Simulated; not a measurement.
# Simulated STM of Nb(100)-p(2x2)-H, hollow site, part 2 of 3

Aim: Tersoff-Hamann images and vacuum spectra of Nb(100)-p(2x2)-H, hollow site.

Plane-wave DFT, PBEsol, built-in PAW (the session's first sound run).

So far, work function, upper face (eV): step 2 (relaxation) 3.66.

## (3) Images and spectra

This step: plane-wave DFT, PBEsol, built-in PAW; Tersoff-Hamann images.

In the Tersoff-Hamann model the current follows the density of the states between the Fermi level and the bias, at the tip's place. That density is a faint tail, so the mesh is dense, empty bands are added and converged tightly, and narrow windows give the spectrum.

Contents of input.yaml:

```yaml
crystal:
  lattice:
    - [6.6, 0.0, 0.0]
    - [0.0, 6.6, 0.0]
    - [0.0, 0.0, 24.1]
  atoms:
    - { symbol: Nb, position: [0.0, 0.0, 0.3526970954] }
    - { symbol: Nb, position: [0.0, 0.5, 0.3526970954] }
    - { symbol: Nb, position: [0.5, 0.0, 0.3526970954] }
    - { symbol: Nb, position: [0.5, 0.5, 0.3526970954] }
    - { symbol: Nb, position: [0.25, 0.25, 0.4211618257] }
    - { symbol: Nb, position: [0.25, 0.75, 0.4211618257] }
    - { symbol: Nb, position: [0.75, 0.25, 0.4211618257] }
    - { symbol: Nb, position: [0.75, 0.75, 0.4211618257] }
    - { symbol: Nb, position: [0.0001024238, 0.0001024238, 0.4872770638] }
    - { symbol: Nb, position: [0.0001024238, 0.4998975762, 0.4872770638] }
    - { symbol: Nb, position: [0.4998975762, 0.0001024238, 0.4872770638] }
    - { symbol: Nb, position: [0.4998975762, 0.4998975762, 0.4872770638] }
    - { symbol: Nb, position: [0.25, 0.25, 0.5566694488] }
    - { symbol: Nb, position: [0.25, 0.75, 0.5573239787] }
    - { symbol: Nb, position: [0.75, 0.25, 0.5573239787] }
    - { symbol: Nb, position: [0.75, 0.75, 0.5555391941] }
    - { symbol: Nb, position: [-0.0006224463, -0.0006224463, 0.614680141] }
    - { symbol: Nb, position: [-0.0006224463, 0.5006224463, 0.614680141] }
    - { symbol: Nb, position: [0.5006224463, -0.0006224463, 0.614680141] }
    - { symbol: Nb, position: [0.5006224463, 0.5006224463, 0.614680141] }
    - { symbol: H, position: [0.25, 0.25, 0.6385738706] }
kpoints:
  mp_grid: { grid: [10, 10, 1] }
hamiltonian:
  xc: pbesol
scf:
  occupations: { method: fermi_dirac, width: 0.05 }
  convergence: { dr2_threshold: 1.0e-09 }
  n_extra_bands: 39
efield:
  axis: 3
  dipole_correction: true
  ramp_position: 0.97
  ramp_width: 0.06
output:
  band_densities:
    - { e_range: [-0.1, 0] }
    - { e_range: [-0.5, 0] }
    - { e_range: [-1.0, 0] }
    - { e_range: [0, 0.1] }
    - { e_range: [0, 0.5] }
    - { e_range: [0, 1.0] }
    - { e_range: [-2.0, -1.8] }
    - { e_range: [-1.8, -1.6] }
    - { e_range: [-1.6, -1.4] }
    - { e_range: [-1.4, -1.2] }
    - { e_range: [-1.2, -1.0] }
    - { e_range: [-1.0, -0.8] }
    - { e_range: [-0.8, -0.6] }
    - { e_range: [-0.6, -0.4] }
    - { e_range: [-0.4, -0.2] }
    - { e_range: [-0.2, 0.0] }
    - { e_range: [0.0, 0.2] }
    - { e_range: [0.2, 0.4] }
    - { e_range: [0.4, 0.6] }
    - { e_range: [0.6, 0.8] }
    - { e_range: [0.8, 1.0] }
    - { e_range: [1.0, 1.2] }
    - { e_range: [1.2, 1.4] }
    - { e_range: [1.4, 1.6] }
    - { e_range: [1.6, 1.8] }
    - { e_range: [1.8, 2.0] }
  band_residual_tolerance: 0.0001
  dos: { projected: true, e_range: [-5, 4] }
  write_potential: true
  write_density: true
  volumetric_format: npy
basis:
  ecutwfc: "600 eV"
```

Command:

```bash
> dft run input.yaml --threads 4 --pin off --max-ram 6144MiB --backend cpu --events-out ev --progress --plain --runs-dir out
```

Numbers of over 12 decimals in the logs are rounded to 6 here.

The program printed:

```text
[...]
Crystal: 21 atoms, lattice volume = 1049.796 Å³
Basis set: ecut = 600 eV, 35113 PW (Γ)
Bands: 170, of which v1, the nominal top of the filled ones, is band 131 counted from 1 (130 counted from 0)
Symmetry: 8 space group operations
[...]
k-points: 21 of 100
[...]
SCF iter   1: F=—  HF=-89910.906440 eV  |F-HF|=—  |Δ(HF+E_count)|=         —  Δρ=8.42e-3  dr2=9.48e0  ethr=1.77e-3  p=-0.024 e·Å  D=-4.20e-3 V/Å  ΔV_dip=0.10 eV  dr2_dipole=1.56e-1  V_vac-E_F(+/−)=4.18/4.08 eV  ⟨swp⟩=11.0  Hψ=15827  notcnv=0  defer=205
[...]
SCF iter  12: F=-89910.511509 eV  HF=-89910.511509 eV  |F-HF|=4.37e-11  |Δ(HF+E_count)|=  2.91e-10  Δρ=6.85e-8  dr2=9.02e-11  ethr=1.00e-12  p=0.039 e·Å  D=6.70e-3 V/Å  ΔV_dip=-0.16 eV  dr2_dipole=1.72e-12  V_vac-E_F(+/−)=3.63/3.79 eV  ⟨swp⟩=41.0  Hψ=16997  notcnv=0
SCF 1 converged in 12 iterations: F = -89910.511509 eV  dr2 = 9.02e-11
[...]
NSCF: frozen V_eff on 15 k-points
efield: sawtooth ramp at fractional position 0.9700 (kept from the solve that this one continues, or follows in the run), width 0.0600; the density the first Hamiltonian is built on has a dipole p = 0.039 e·Å; the dipole correction subtracts the counter field D = 6.70e-3 V/Å, which shifts the + side's vacuum level by -0.16 eV against the − side's; the planar-averaged density in the ramp window peaks in size at 4.3e-7 e/Å³
WARN: The input density's exchange-correlation potential varies sharply where the density is thin. Do not read a vacuum level from v_tot or v_xc, or from such a field of the output density. On a cell that repeats whose density bears no net charge and no dipole along the vacuum's axis use v_es (v_loc + v_h of the components); under efield.dipole_correction with no amplitude use v_es + v_field, which holds any external [...]
SCF converged after 12 iterations
Free energy (F): -89910.511509 eV
[...]
Internal energy: -89910.331668 eV  (E = F + TS)
E sigma→0 (E₀):  -89910.421589 eV
Entropy (-TS):   -0.179841 eV (-8.564 meV/atom)
Fermi energy:    3.830334 eV
Dipole field:    D = 0.006700 V/Å  (p = 0.038870 e·Å, saw-weighted, corrected)
Work function:   Φ+ = 3.6328 eV   Φ− = 3.7942 eV
[...]
--- Band table (eV; the first three rows and the last of 21) ---
  k-point 0: bands = [... 127 lower, 3.9420, 3.9420, 3.9777, 4.0403, 4.0403, 4.1385, 4.2107, 4.2107, ... 35 higher]
  k-point 1: bands = [... 127 lower, 3.8750, 3.8808, 3.9521, 4.0212, 4.0401, 4.1403, 4.1492, 4.2343, ... 35 higher]
  k-point 2: bands = [... 127 lower, 3.7271, 3.7403, 3.7912, 3.8909, 4.0498, 4.1641, 4.1897, 4.3505, ... 35 higher]
  k-point 20: bands = [... 127 lower, 2.9822, 2.9830, 3.2122, 3.2135, 3.2135, 4.0864, 4.0864, 4.1194, ... 35 higher]
--- Band densities, each state counted as filled ---
  window                                       electrons  max residual (eV)  cut levels
  e_range: [-0.1, 0]                            2.640000             2.8e-6           0
  e_range: [-0.5, 0]                           12.740000             2.8e-6           0
  e_range: [-1, 0]                             26.480000             2.8e-6           0
  e_range: [0, 0.1]                             1.800000             1.0e-5           1
  e_range: [0, 0.5]                            13.920000             2.6e-5           0
  e_range: [0, 1]                              26.420000             4.5e-5           0
  e_range: [-2, -1.8]                           4.100000             2.1e-6           0
  e_range: [-1.8, -1.6]                         6.520000             2.3e-6           0
  e_range: [-1.6, -1.4]                         6.600000             2.2e-6           0
  e_range: [-1.4, -1.2]                         5.760000             2.2e-6           0
  e_range: [-1.2, -1]                           6.860000             2.3e-6           0
  e_range: [-1, -0.8]                           5.340000             2.3e-6           0
  e_range: [-0.8, -0.6]                         5.280000             2.3e-6           0
  e_range: [-0.6, -0.4]                         5.900000             2.2e-6           0
  e_range: [-0.4, -0.2]                         5.200000             2.2e-6           0
  e_range: [-0.2, 0]                            4.760000             2.8e-6           0
  e_range: [0, 0.2]                             4.380000             2.6e-5           0
  e_range: [0.2, 0.4]                           6.740000             2.2e-5           0
  e_range: [0.4, 0.6]                           5.580000             4.5e-5           0
  e_range: [0.6, 0.8]                           5.000000             2.9e-5           0
  e_range: [0.8, 1]                             4.720000             2.8e-5           0
  e_range: [1, 1.2]                             2.740000             3.0e-5           0
  e_range: [1.2, 1.4]                           2.660000             2.8e-5           0
  e_range: [1.4, 1.6]                           4.560000             3.3e-5           0
  e_range: [1.6, 1.8]                           4.240000             3.2e-5           0
  e_range: [1.8, 2]                             5.820000             2.6e-5           0
```

The job ended after 4.5 min (4 threads of Intel Xeon 6975P-C (Granite Rapids), shared host; peak memory 4.9 GiB; 17 min of CPU time).

This step gave:

```
energy at zero smearing        : -89910.4216 eV
work function, upper face      : 3.633 eV
work function, lower face      : 3.794 eV
dipole along the normal        : 0.03887 e·Å
decay constant at -0.1 V       : 0.9405 Å⁻¹
decay constant at -0.5 V       : 1.004 Å⁻¹
decay constant at -1 V         : 1.039 Å⁻¹
decay constant at +0.1 V       : 0.9245 Å⁻¹
decay constant at +0.5 V       : 0.9262 Å⁻¹
decay constant at +1 V         : 0.9179 Å⁻¹
step between the vacuum levels : -0.1615 eV
```

Tip height over the top atom over a1 and a2. Constant current at the density 1.865e-03 e/Å^3, sample bias +1 V.

Ten even steps from '_' (2.38 Å) to '@' (2.53 Å):
```
@@@@@@@@@@%%%%%%%%%%@@@@@@@@@@@@@@@@@@@@@@@@@@@@@@@@@@
@@@@@@@@%%%%%%%%%%%%@@@@@@@@@@@@@@@@@@@@@@@@@@@@@@@@@@
@@@@@@%%%%########%%%%@@@@@@@@@@@@@@%%%%%%%%%%%%@@@@@@
@@@@@@%%####******##%%%%@@@@@@@@@@%%####**####%%%%@@@@
@@@@@@%%##**++++++**##%%@@@@@@@@%%##****++++**##%%@@@@
@@@@%%##**++====++**##%%@@@@@@@@%%##**++++++++##%%@@@@
@@@@%%##**++====++++##%%@@@@@@@@%%##**++==++++**%%@@@@
@@@@@@##**++++++++**##%%@@@@@@@@%%##**++++++**##%%@@@@
@@@@@@%%##****++****##%%@@@@@@@@@@%%##********##%%@@@@
@@@@@@%%%%##########%%@@@@@@@@@@@@%%%%########%%@@@@@@
@@@@@@@@%%%%%%##%%%%%%@@@@@@@@@@@@@@@@%%%%%%%%@@@@@@@@
@@@@@@@@@@%%%%%%%%%%@@@@@@@@@@@@@@@@@@@@@@@@@@@@@@@@@@
@@@@@@@@@@%%%%%%%%%%@@@@@@@@@@@@@@@@@@@@@@@@@@@@@@@@@@
@@@@@@%%%%%%%%%%%%%%%%%%@@@@@@@@@@@@@@@@@@@@@@@@@@@@@@
@@@@%%%%############%%%%%%@@@@@@@@@@@@@@@@@@@@@@@@@@@@
@@%%%%##****++++****####%%%%@@@@@@@@%%%%%%%%%%%%@@@@@@
%%%%##**++========++**##%%%%@@@@%%%%##########%%%%@@@@
%%%%##++==--::::::--++**##%%%%%%%%##****++****##%%%%%%
%%##**++--..____..::==**##%%%%%%%%##**++++++++**##%%%%
%%##**==--..______::==++##%%%%%%####++++====++**##%%%%
%%##**++--..______::==++##%%%%%%%%##**++====++**##%%%%
%%%%##++--::......--==**##%%%%%%%%##**++++++**####%%%%
%%%%##**++--------==++**##%%@@@@%%%%##******####%%%%@@
@@%%####**++++==++++**##%%%%@@@@@@%%%%######%%%%%%@@@@
@@%%%%######******####%%%%@@@@@@@@@@@@@@%%%%@@@@@@@@@@
@@@@%%%%%%%%######%%%%%%@@@@@@@@@@@@@@@@@@@@@@@@@@@@@@
@@@@@@@@%%%%%%%%%%%%%%@@@@@@@@@@@@@@@@@@@@@@@@@@@@@@@@
```
Columns: a1 from 0 to 0.963; rows upwards: a2 from 0 to 0.963.

Tip height over the top atom over a1 and a2. Constant current at the density 1.276e-04 e/Å^3, sample bias +1 V.

Ten even steps from '0' (3.957 Å) to '9' (4.015 Å):
```
877766666677788899999999998
888777777777888999999999999
988877777778889999999999999
998877777788899999999999999
998877777788999999999999999
998877777788999999999999999
998877777788999999999999999
998877777788999999999999999
998877777788899999999999999
988877777778899999999999999
888777777778889999999999999
887777666777788999999999998
877666666667788899999999988
776655555566778889999999888
766554444455677788899998887
665443333345567788888888877
654332222234566777888888777
654321111223456777777777776
653211000123456677777777776
553210000123456677777777776
553210000123456677777777776
654321001123456777777777776
654322111234556777777777776
655433222334566778888888877
765544333445667788888888887
766555555556677888999999887
877666556666778889999999988
```
Columns: a1 from 0 to 0.963; rows upwards: a2 from 0 to 0.963.

Tip height over the top atom over a1 and a2. Constant current at the density 7.462e-06 e/Å^3, sample bias -0.1 V.

Ten even steps from '_' (3.968 Å) to '@' (4.019 Å):
```
++++**##%%@@@@@@@@%%%%##**++==------::::::::::------==
==++**##%%@@@@@@@@%%%%##**====--::::::........::::::--
==++**##%%@@@@@@@@@@%%##++==--::::................::--
==++**##%%@@@@@@@@@@%%##++==--::....__________....::--
==++**##%%@@@@@@@@@@%%##++==--::..______________....::
==++**##%%@@@@@@@@@@%%##++==--::..______________....::
==++**##%%@@@@@@@@@@%%##++==--::..______________....::
==++**##%%@@@@@@@@@@%%##++==--::..______________....::
==++**##%%@@@@@@@@@@%%##++==--::....____________..::::
==++**##%%@@@@@@@@@@%%##++==--::......________....::--
==++**##%%@@@@@@@@@@%%##++==--::::..............::::--
==++**##%%@@@@@@@@%%%%##**++==--::::::::::::::::::----
++****##%%%%@@@@@@%%####**++====------------------====
++****##%%%%%%%%%%%%####****++++====================++
****######%%%%%%%%######********++++++++++++++++++****
######################################################
##########********############%%%%%%%%%%%%%%%%%%%%%%%%
%%%%####************######%%%%%%@@@@@@@@@@@@@@@@@@%%%%
%%%%####****++++++****##%%%%@@@@@@@@@@@@@@@@@@@@@@@@@@
@@%%####****++++++****##%%%%@@@@@@@@@@@@@@@@@@@@@@@@@@
@@%%####****++++++****##%%%%@@@@@@@@@@@@@@@@@@@@@@@@@@
%%%%####**************##%%%%%%@@@@@@@@@@@@@@@@@@@@@@@@
%%######************######%%%%%%%%%%%%%%%%%%%%%%%%%%%%
######################################################
**########################****************************
****######%%%%%%%%%%####******++++++++++++++++++++++++
++****##%%%%@@@@%%%%####**++++======================++
```
Columns: a1 from 0 to 0.963; rows upwards: a2 from 0 to 0.963.

Tip height over the top atom over a1 and a2. Constant current at the density 4.508e-04 e/Å^3, sample bias -0.5 V.

Ten even steps from '_' (2.23 Å) to '@' (2.57 Å):
```
@@@@@@@@%%%%######%%%%@@@@@@@@@@@@@@%%%%%%%%%%%%@@@@@@
@@@@@@@@%%%%####%%%%%%@@@@@@@@@@@@%%%%######%%%%%%@@@@
@@@@@@%%%%%%%%%%%%%%%%@@@@@@@@@@%%%%############%%%%@@
@@@@%%%%%%%%%%##%%%%%%%%@@@@%%%%%%####******######%%%%
%%%%%%%%%%%%######%%%%%%%%%%%%%%####**********####%%%%
%%%%%%%%%%########%%%%%%%%%%%%######************####%%
%%%%%%%%%%########%%%%%%%%%%%%######************####%%
%%%%%%%%%%%%######%%%%%%%%%%%%%%####************####%%
%%%%%%%%%%%%####%%%%%%%%%%%%%%%%%%####********####%%%%
@@@@@@%%%%%%%%%%%%%%%%@@@@@@@@%%%%##############%%%%@@
@@@@@@@@%%%%%%##%%%%%%@@@@@@@@@@%%%%%%########%%%%@@@@
@@@@@@@@%%%%######%%%%@@@@@@@@@@@@%%%%%%####%%%%@@@@@@
@@@@@@%%%%########%%%%@@@@@@@@@@@@@@%%%%%%%%%%%%@@@@@@
@@@@@@%%####******##%%%%@@@@@@@@@@@@%%%%%%%%%%@@@@@@@@
@@@@%%##****++++++**##%%%%@@@@@@@@@@%%%%%%%%%%@@@@@@@@
@@%%##**++++======++**##%%%%@@@@@@@@%%%%%%%%%%%%@@@@@@
%%##**++==----::--==++**##%%%%%%%%%%%%%%%%%%%%%%%%%%%%
####**==--::....::--==++**##%%%%%%%%%%%%%%%%%%%%%%%%%%
##**++==::..____..::--==++**####%%%%%%########%%%%%%##
##**++--::..______..::==++**######%%############%%####
##**++--::..______..--==++**####%%%%##########%%%%####
##**++==--........::--++**####%%%%%%%%%%####%%%%%%%%%%
%%##**++==--::::::--==++**##%%%%%%%%%%%%%%%%%%%%%%%%%%
%%%%##**++==----====++**##%%%%@@@@%%%%%%%%%%%%%%%%@@@@
@@%%%%##**++++++++****##%%@@@@@@@@@@%%%%%%%%%%%%@@@@@@
@@@@%%%%##********####%%@@@@@@@@@@@@%%%%%%%%%%@@@@@@@@
@@@@@@%%%%##########%%@@@@@@@@@@@@@@%%%%%%%%%%@@@@@@@@
```
Columns: a1 from 0 to 0.963; rows upwards: a2 from 0 to 0.963.

(Continued in part 3 of 3.)

[Logs are printed without paths, hosts, clocks, repeated set-up lines and the standing remarks that a program may print on its own settings, such as how far it seeks lower states.]

[Hosts, paths, dates, database ids (printed as entryN), source tags and the programs' standing remarks are cut or masked in the printed files.]
